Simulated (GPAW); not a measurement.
# Work function of 1T-PbClBr monolayer at several levels

How far do functional and basis move the work function of 1T-PbClBr monolayer? Where a layer proves gapped, the work function hangs on where the smearing puts the Fermi level, and the band edges take its place.

Method: GPAW, PAW setups; layer in a repeated cell with vacuum, relaxation of atoms and in-plane cell, in the first sound run; inputs show where later runs differ, in GPAW 26.7.0.

This is a report of a sequence of runs, with most program output left out.

## 1. The starting structure

The cell holds 3 atoms: 1 Br, 1 Pb and 1 Cl. Its edges and angles: a = 3.500 Å, b = 3.500 Å, c = 20.992 Å, α = 90.0°, β = 90.0°, γ = 120.0°. Vacuum lies along c.

## 2. Relaxing the atoms

The atoms are relaxed first, since the surface dipole, and with it the work function, follows the positions of the outer layers.

Contents of run.py:

```python
import json
import numpy as np
from ase import Atoms
from ase.filters import FrechetCellFilter
from ase.optimize import BFGS
from gpaw import GPAW, PW

slab = Atoms(
    ['Br', 'Pb', 'Cl'],
    positions=[
        [1.74987, 1.01029, 9.00000],
        [0.00000, 0.00000, 10.64734],
        [-0.00000, 2.02058, 11.99181]],
    cell=[[3.49974, 0.0, 0.0], [-1.74987, 3.03087, 0.0], [0.0, 0.0, 20.9918]],
    pbc=[True, True, True])

slab.calc = GPAW(mode=PW(600), xc='PBE', kpts={'size': (9, 9, 1), 'gamma': True},
                 occupations={'name': 'fermi-dirac', 'width': 0.05}, nbands='200%',
                 convergence={'density': 1e-05}, maxiter=200,
                 symmetry={'tolerance': 1e-3}, txt='slab.txt')
result = {}
# The in-plane cell is free; stress needs a cell that repeats along all three vectors
path = []
opt = BFGS(FrechetCellFilter(slab, mask=[1, 1, 0, 0, 0, 1]), maxstep=0.2)
opt.attach(lambda: path.append((slab.get_potential_energy(), slab.positions.tolist(), slab.get_forces().tolist())))
result['relaxed'] = bool(opt.run(fmax=0.02, steps=45))
result['path'] = path
result['cell'] = slab.cell.tolist()
print('in-plane lattice', slab.cell.cellpar().round(4)[[0, 1, 5]])
energy = slab.get_potential_energy()
fermi = slab.calc.get_fermi_level()
v = slab.calc.get_electrostatic_potential().mean((0, 1)) - fermi
n = slab.calc.get_pseudo_density().mean((0, 1))
L = slab.cell[2, 2]
z = np.arange(len(v)) * L / len(v)
low, high = slab.positions[:, 2].min(), slab.positions[:, 2].max()
below, above = np.interp([low - 6.8, high + 6.8], z, v)
slopes = [np.interp(x, z, np.gradient(v, z)) for x in (low - 6.8, high + 6.8)]
eps = np.array([[slab.calc.get_eigenvalues(k, s) for k in range(len(slab.calc.get_ibz_k_points()))]
                for s in range(slab.calc.get_number_of_spins())]) - fermi
top, bottom = eps[eps < 0].max(), eps[eps > 0].min()
dipole = slab.get_dipole_moment()[2]
print(f'energy {energy:.4f} eV, Fermi level {fermi:.4f} eV, dipole {dipole:.5f} e A')
print(f'potential 6.8 A off the faces, from the Fermi level: lower {below:.4f} eV, upper {above:.4f} eV')
print(f'slope of the potential there: lower {slopes[0]:.5f}, upper {slopes[1]:.5f} eV/A')
print(f'nearest levels on the mesh: {top:.4f} and {bottom:.4f} eV')
print('magnetic moment', round(slab.get_magnetic_moment(), 3))
result.update(energy=energy, fermi=fermi, dipole=dipole, below=below, above=above, slopes=slopes, edges=[top, bottom],
              z=z.tolist(), v=v.tolist(), n=n.tolist(), positions=slab.positions.tolist(),
              forces=slab.get_forces(apply_constraint=False).tolist(), moments=slab.get_magnetic_moments().tolist())
json.dump(result, open('result.json', 'w'))
```

Run with:

```bash
> OMP_NUM_THREADS=1 OPENBLAS_NUM_THREADS=1 python run.py
```

It took 19 min on 1 thread of Arm Neoverse V1, shared host; peak memory 0.61 GiB.

This step gave:

```yaml
dipole_along_the_normal: -0.006843 e·Å
levels_nearest_the_fermi_level_on_the_mesh: -1.403, 1.484 eV from the Fermi level
```

Electrostatic potential energy of an electron (without an applied field's), less the Fermi level, planar mean against z:

```csv
z (Å),"electrostatic potential energy of an electron (without an applied field's), less the Fermi level, planar mean (eV)"
0.0,5.76
0.5,5.76
1.0,5.75
1.5,5.75
2.0,5.75
2.5,5.75
3.0,5.75
3.5,5.74
4.0,5.74
4.5,5.74
5.0,5.74
5.5,5.74
6.0,5.73
6.5,5.72
7.0,5.66
7.5,5.36
8.0,3.91
8.5,-1.83
9.0,-7.49
9.5,-2.07
10.0,-3.38
10.5,-11.5
11.0,-7.75
11.5,-2.53
12.0,-7.64
12.5,-0.760
13.0,4.43
13.5,5.52
14.0,5.73
14.5,5.77
15.0,5.78
15.5,5.78
16.0,5.77
16.5,5.77
17.0,5.77
17.5,5.77
18.0,5.77
18.5,5.77
19.0,5.76
19.5,5.76
20.0,5.76
20.5,5.76
```

Table of pseudo valence density, planar mean by z:

z (Å), pseudo valence density, planar mean (e/Å³) and a bar:
```
        5      0.000 
        6      0.000 
        7      0.004 
        8      0.096 ######
        9      0.239 ###############
       10      0.297 ###################
       11      0.479 ##############################
       12      0.290 ##################
       13      0.082 #####
       14      0.003 
       15      0.000 
       16      0.000
```

The relaxation lowered the energy of the cell by 4.80 eV (energies extrapolated to zero smearing; the optimiser's log prints free energies). The largest force left on a free atom is 0.0022 eV/Å.

## 3. Plane waves, PBE

The work function is the vacuum plateau of the electrostatic potential less the Fermi level; a dipole layer lets the two faces have plateaus of their own.

This step: GPAW, PAW setups; slab in vacuum (GPAW 26.7.0).

The cell differs from the one that the last finished run ended in (c 20.992 → 21.158 Å).

run.py, as its differences from that of step 2:

```diff
@@ -3,4 +3,2 @@
 from ase import Atoms
-from ase.filters import FrechetCellFilter
-from ase.optimize import BFGS
 from gpaw import GPAW, PW
@@ -10,21 +8,14 @@
     positions=[
-        [1.74987, 1.01029, 9.00000],
-        [0.00000, 0.00000, 10.64734],
-        [-0.00000, 2.02058, 11.99181]],
-    cell=[[3.49974, 0.0, 0.0], [-1.74987, 3.03087, 0.0], [0.0, 0.0, 20.9918]],
-    pbc=[True, True, True])
+        [2.21544, 1.27909, 9.00000],
+        [-0.00000, -0.00000, 10.70191],
+        [0.00000, 2.55818, 12.15790]],
+    cell=[[4.43089, -0.0, 0.0], [-2.21544, 3.83727, 0.0], [0.0, 0.0, 21.1579]],
+    pbc=[True, True, False])
 
-slab.calc = GPAW(mode=PW(600), xc='PBE', kpts={'size': (9, 9, 1), 'gamma': True},
+slab.calc = GPAW(mode=PW(400), xc='PBE', kpts={'size': (9, 9, 1), 'gamma': True},
                  occupations={'name': 'fermi-dirac', 'width': 0.05}, nbands='200%',
                  convergence={'density': 1e-05}, maxiter=200,
+                 poissonsolver={'dipolelayer': 'xy'},
                  symmetry={'tolerance': 1e-3}, txt='slab.txt')
 result = {}
-# The in-plane cell is free; stress needs a cell that repeats along all three vectors
-path = []
-opt = BFGS(FrechetCellFilter(slab, mask=[1, 1, 0, 0, 0, 1]), maxstep=0.2)
-opt.attach(lambda: path.append((slab.get_potential_energy(), slab.positions.tolist(), slab.get_forces().tolist())))
-result['relaxed'] = bool(opt.run(fmax=0.02, steps=45))
-result['path'] = path
-result['cell'] = slab.cell.tolist()
-print('in-plane lattice', slab.cell.cellpar().round(4)[[0, 1, 5]])
 energy = slab.get_potential_energy()
```

Wall time 47 s (1 thread); peak memory 0.25 GiB.

This step gave:

| Item | Value |
| --- | --- |
| dipole along the normal | -0.005469 e·Å |
| levels nearest the Fermi level on the mesh | -1.849, 1.040 eV from the Fermi level |
| upper work function | 5.342 eV |
| lower work function | 5.284 eV |
| upper ionisation energy | 7.191 eV |

Electrostatic potential energy of an electron (without an applied field's), less the Fermi level, planar mean against z:

```csv
z (Å),"electrostatic potential energy of an electron (without an applied field's), less the Fermi level, planar mean (eV)"
0,5.31
1,5.28
2,5.28
3,5.28
4,5.28
5,5.28
6,5.28
7,5.22
8,3.84
9,-7.92
10,-2.99
11,-9.51
12,-7.39
13,3.61
14,5.28
15,5.34
16,5.34
17,5.34
18,5.34
19,5.34
20,5.34
21,5.33
```

The pseudo valence density, planar mean by z:

z (Å), pseudo valence density, planar mean (e/Å³) and a bar from the least value:
```
     0.00      0.000 
     0.65      0.000 
     1.08      0.000 
     1.73      0.000 
     2.16      0.000 
     2.81      0.000 
     3.45      0.000 
     3.89      0.000 
     4.53      0.000 
     5.18      0.000 
     5.61      0.000 
     6.26      0.000 
     6.69      0.001 
     7.34      0.010 
     7.99      0.074 ###
     8.42      0.200 ########
     9.07      0.235 ##########
     9.72      0.250 ##########
    10.15      0.324 #############
    10.79      0.734 ##############################
    11.23      0.369 ###############
    11.87      0.325 #############
    12.52      0.271 ###########
    12.95      0.114 #####
    13.60      0.014 #
    14.25      0.002 
    14.68      0.000 
    15.33      0.000 
    15.76      0.000 
    16.41      0.000 
    17.06      0.000 
    17.49      0.000 
    18.14      0.000 
    18.78      0.000 
    19.21      0.000 
    19.86      0.000 
    20.29      0.000 
    20.94      0.000
```

The layer is gapped, so the Fermi level lies somewhere inside the gap, set by smearing and numerics, and these work functions are no property of the material; the band edges below the vacuum level are. The potential is flat to 2.0e-5 eV/Å where it is read, so the vacuum is wide enough.

## 4. Self-consistent run: xc = "LDA"

The same geometry under LDA, to see how far the functional moves the levels against the vacuum.

run.py, as its differences from that of step 3:

```diff
@@ -14,3 +14,3 @@
 
-slab.calc = GPAW(mode=PW(400), xc='PBE', kpts={'size': (9, 9, 1), 'gamma': True},
+slab.calc = GPAW(mode=PW(400), xc='LDA', kpts={'size': (9, 9, 1), 'gamma': True},
                  occupations={'name': 'fermi-dirac', 'width': 0.05}, nbands='200%',
```

It took 44 s on 1 thread; peak memory 0.24 GiB.

This step gave:

* dipole along the normal: -0.006714 e·Å
* levels nearest the Fermi level on the mesh: -1.732, 0.9412 eV from the Fermi level
* upper work function: 5.689 eV
* lower work function: 5.617 eV
* upper ionisation energy: 7.421 eV

The electrostatic potential energy of an electron (without an applied field's), less the Fermi level, planar mean by z:

```csv
z (Å),"electrostatic potential energy of an electron (without an applied field's), less the Fermi level, planar mean (eV)"
0,5.65
1,5.62
2,5.62
3,5.62
4,5.62
5,5.62
6,5.61
7,5.56
8,4.18
9,-7.51
10,-2.52
11,-9.03
12,-6.99
13,3.95
14,5.63
15,5.69
16,5.69
17,5.69
18,5.69
19,5.69
20,5.69
21,5.67
```

Pseudo valence density, planar mean against z:

```csv
z (Å),"pseudo valence density, planar mean (e/Å³)"
5,5.6e-6
6,1.4e-4
7,0.00353
8,0.0767
9,0.236
10,0.280
11,0.548
12,0.301
13,0.102
14,0.00391
15,1.4e-4
16,4.6e-6
```

Force by atom:

```csv
atom,x (eV/Å),y (eV/Å),z (eV/Å),size
Br1,0.000,0.000,0.412,0.412
Pb2,0.000,0.000,-0.016,0.016
Cl3,0.000,0.000,-0.395,0.395
```

The highest filled level lies 1.73 eV under the Fermi level, so the ionisation energy from the upper face is 5.689 + 1.73 = 7.421 eV, against 7.191 eV in the base run.

## 5. Self-consistent run: xc = "revPBE"

The same geometry under revPBE, to see how far the functional moves the levels against the vacuum.

run.py, as its differences from that of step 4:

```diff
@@ -14,3 +14,3 @@
 
-slab.calc = GPAW(mode=PW(400), xc='LDA', kpts={'size': (9, 9, 1), 'gamma': True},
+slab.calc = GPAW(mode=PW(400), xc='revPBE', kpts={'size': (9, 9, 1), 'gamma': True},
                  occupations={'name': 'fermi-dirac', 'width': 0.05}, nbands='200%',
```

It took 47 s on 1 thread; peak memory 0.25 GiB.

Numbers from this step:

- dipole along the normal: -0.004432 e·Å
- levels nearest the Fermi level on the mesh: -1.877, 1.133 eV from the Fermi level
- upper work function: 5.228 eV
- lower work function: 5.181 eV
- upper ionisation energy: 7.105 eV

The highest filled level lies 1.88 eV under the Fermi level, so the ionisation energy from the upper face is 5.228 + 1.88 = 7.105 eV, against 7.191 eV in the base run.

## 6. Self-consistent run: xc = "vdW-DF2"

The same geometry under vdW-DF2, to see how far the functional moves the levels against the vacuum (the van der Waals functionals take revPBE setups).

run.py, as its differences from that of step 5:

```diff
@@ -14,3 +14,3 @@
 
-slab.calc = GPAW(mode=PW(400), xc='revPBE', kpts={'size': (9, 9, 1), 'gamma': True},
+slab.calc = GPAW(mode=PW(400), xc='vdW-DF2', kpts={'size': (9, 9, 1), 'gamma': True},
                  occupations={'name': 'fermi-dirac', 'width': 0.05}, nbands='200%',
```

Wall time 60 s (1 thread); peak memory 0.47 GiB.

This step gave:

```
dipole along the normal                    : -0.006471 e·Å
levels nearest the Fermi level on the mesh : -1.844, 0.9451 eV from the Fermi level
upper work function                        : 5.714 eV
lower work function                        : 5.645 eV
upper ionisation energy                    : 7.557 eV
```

The electrostatic potential energy of an electron (without an applied field's), less the Fermi level, planar mean by z:

z (Å), electrostatic potential energy of an electron (without an applied field's), less the Fermi level, planar mean (eV) and a bar from the least value:
```
        0        5.7 ##############################
        1        5.6 ##############################
        2        5.6 ##############################
        3        5.6 ##############################
        4        5.6 ##############################
        5        5.6 ##############################
        6        5.6 ##############################
        7        5.6 ##############################
        8        4.1 ###########################
        9       -7.8 ###
       10       -3.0 #############
       11       -9.5 
       12       -7.2 #####
       13        3.9 ##########################
       14        5.6 ##############################
       15        5.7 ##############################
       16        5.7 ##############################
       17        5.7 ##############################
       18        5.7 ##############################
       19        5.7 ##############################
       20        5.7 ##############################
       21        5.7 ##############################
```

The highest filled level lies 1.84 eV under the Fermi level, so the ionisation energy from the upper face is 5.714 + 1.84 = 7.557 eV, against 7.191 eV in the base run.

## 7. OptPBE vdW: xc = "optPBE-vdW"

The same geometry under optPBE-vdW, to see how far the functional moves the levels against the vacuum (the van der Waals functionals take revPBE setups).

run.py, as its differences from that of step 6:

```diff
@@ -14,3 +14,3 @@
 
-slab.calc = GPAW(mode=PW(400), xc='vdW-DF2', kpts={'size': (9, 9, 1), 'gamma': True},
+slab.calc = GPAW(mode=PW(400), xc='optPBE-vdW', kpts={'size': (9, 9, 1), 'gamma': True},
                  occupations={'name': 'fermi-dirac', 'width': 0.05}, nbands='200%',
```

It took 59 s on 1 thread; peak memory 0.47 GiB.

This step gave:

```
dipole along the normal                    : -0.004341 e·Å
levels nearest the Fermi level on the mesh : -1.967, 0.9453 eV from the Fermi level
upper work function                        : 5.421 eV
lower work function                        : 5.375 eV
upper ionisation energy                    : 7.388 eV
```

The electrostatic potential energy of an electron (without an applied field's), less the Fermi level, planar mean by z:

z (Å), electrostatic potential energy of an electron (without an applied field's), less the Fermi level, planar mean (eV) and a bar from the least value:
```
      0.0        5.4 ##############################
      0.5        5.4 ##############################
      1.0        5.4 ##############################
      1.5        5.4 ##############################
      2.0        5.4 ##############################
      2.5        5.4 ##############################
      3.0        5.4 ##############################
      3.5        5.4 ##############################
      4.0        5.4 ##############################
      4.5        5.4 ##############################
      5.0        5.4 ##############################
      5.5        5.4 ##############################
      6.0        5.4 ##############################
      6.5        5.4 ##############################
      7.0        5.3 ##############################
      7.5        5.0 #############################
      8.0        3.9 ###########################
      8.5       -1.1 ##################
      9.0       -8.0 ######
      9.5       -3.2 ##############
     10.0       -3.1 ###############
     10.5      -11.1 
     11.0       -9.6 ###
     11.5       -3.1 ##############
     12.0       -7.4 #######
     12.5       -2.7 ###############
     13.0        3.6 ###########################
     13.5        5.1 #############################
     14.0        5.3 ##############################
     14.5        5.4 ##############################
     15.0        5.4 ##############################
     15.5        5.4 ##############################
     16.0        5.4 ##############################
     16.5        5.4 ##############################
     17.0        5.4 ##############################
     17.5        5.4 ##############################
     18.0        5.4 ##############################
     18.5        5.4 ##############################
     19.0        5.4 ##############################
     19.5        5.4 ##############################
     20.0        5.4 ##############################
     20.5        5.4 ##############################
     21.0        5.4 ##############################
```

The highest filled level lies 1.97 eV under the Fermi level, so the ionisation energy from the upper face is 5.421 + 1.97 = 7.388 eV, against 7.191 eV in the base run.

## 8. Self-consistent run: xc = "RPBE"

The same geometry under RPBE, to see how far the functional moves the levels against the vacuum.

run.py, as its differences from that of step 7:

```diff
@@ -14,3 +14,3 @@
 
-slab.calc = GPAW(mode=PW(400), xc='optPBE-vdW', kpts={'size': (9, 9, 1), 'gamma': True},
+slab.calc = GPAW(mode=PW(400), xc='RPBE', kpts={'size': (9, 9, 1), 'gamma': True},
                  occupations={'name': 'fermi-dirac', 'width': 0.05}, nbands='200%',
```

Run time: 47 s. Hardware: 1 thread; peak memory 0.25 GiB.

Numbers from this step:

```
dipole along the normal                    : -0.004145 e·Å
levels nearest the Fermi level on the mesh : -1.891, 1.143 eV from the Fermi level
upper work function                        : 5.222 eV
lower work function                        : 5.178 eV
upper ionisation energy                    : 7.113 eV
```

The highest filled level lies 1.89 eV under the Fermi level, so the ionisation energy from the upper face is 5.222 + 1.89 = 7.113 eV, against 7.191 eV in the base run.

(Part 1 of 2 ends here.)

[Logs are printed without paths, hosts, clocks, repeated set-up lines and the standing remarks that a program may print on its own settings, such as how far it seeks lower states.]

[Hosts, paths, dates, database ids (printed as entryN), source tags and the programs' standing remarks are cut or masked in the printed files.]
